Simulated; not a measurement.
**Simulated STM of Ag(110)-(2x1)-O added row**

The cell holds 10 atoms: 9 Ag and 1 O. Cell: a = 4.090 Å, b = 5.784 Å, c = 22.884 Å, α = 90.0°, β = 90.0°, γ = 90.0°. Vacuum lies along c.

```xyz
10
Lattice="4.0900 0.0000 0.0000 0.0000 5.7841 0.0000 0.0000 0.0000 22.8841" Properties=species:S:1:pos:R:3
Ag    0.0000    0.0000    8.5000
Ag    0.0000    2.8921    8.5000
Ag    2.0450    1.4460    9.9460
Ag    2.0450    4.3381    9.9460
Ag    0.0000    0.0000   11.2811
Ag    0.0000    2.8921   11.3223
Ag    2.0450    1.5047   12.6588
Ag    2.0450    4.2794   12.6588
Ag    0.0000    0.0000   14.0954
O     2.0450    0.0000   14.2715
```

* method: plane-wave DFT, LDA, built-in PAW; Tersoff-Hamann images (and 1 further level or step)
* program: unnamed code
* settings of one run: cutoff 420 eV, 14×10×1 k-mesh, Fermi-Dirac occupations, smearing width 0.05 eV, surface Ag(110)-(2x1)-O added row, biases (-0.1, -0.5, -1, 0.1, 0.5, 1) V, heights (3, 5) Å, PAW set soft 2
* cost: 4 runs, 4.4 min in all on 4 threads of Arm Neoverse V1, shared host (the runs of this entry)
* notes: This run has no spin polarisation although its electron count is odd. The program’s warnings: published levels not confirmed and xc potential rough in thin density. Windows of 0.1 eV or less hold few states of the mesh, so their images are sensitive to sampling. The in-plane cell was held at the value typed in, not relaxed. Spin-orbit coupling is left out, which matters for the bands of elements this heavy.
* work function: 5.15 eV
* filled states, sample bias -0.1 V, setpoint the mean density at 3 Å: corrugation 1.1 Å, highest over Ag
* filled states, sample bias -0.1 V, setpoint the mean density at 5 Å: corrugation 0.62 Å, highest over Ag
* filled states, sample bias -0.5 V, setpoint the mean density at 3 Å: corrugation 1.1 Å, highest over Ag
* filled states, sample bias -0.5 V, setpoint the mean density at 5 Å: corrugation 0.63 Å, highest over Ag
* filled states, sample bias -1 V, setpoint the mean density at 3 Å: corrugation 1.2 Å, highest over Ag
* filled states, sample bias -1 V, setpoint the mean density at 5 Å: corrugation 0.73 Å, highest over Ag
* empty states, sample bias +0.1 V, setpoint the mean density at 3 Å: corrugation 0.51 Å, highest over Ag
* empty states, sample bias +0.1 V, setpoint the mean density at 5 Å: corrugation 0.22 Å, highest over Ag
* empty states, sample bias +0.5 V, setpoint the mean density at 3 Å: corrugation 0.76 Å, highest over Ag
* empty states, sample bias +0.5 V, setpoint the mean density at 5 Å: corrugation 0.35 Å, highest over Ag
* empty states, sample bias +1 V, setpoint the mean density at 3 Å: corrugation 0.78 Å, highest over Ag
* empty states, sample bias +1 V, setpoint the mean density at 5 Å: corrugation 0.42 Å, highest over Ag

The bright spots lie over Ag in the filled states and over Ag in the empty states, with corrugations from 0.22 to 1.2 Å. Between 3 and 5 Å the density falls as exp(−2κz) with κ from 1.16 to 1.38 Å⁻¹, so the current drops by a factor of 10 to 16 per ångström.

[Logs are printed without paths, hosts, clocks, repeated set-up lines and the standing remarks that a program may print on its own settings, such as how far it seeks lower states.]

[Hosts, paths, dates, database ids (printed as entryN), source tags and the programs' standing remarks are cut or masked in the printed files.]
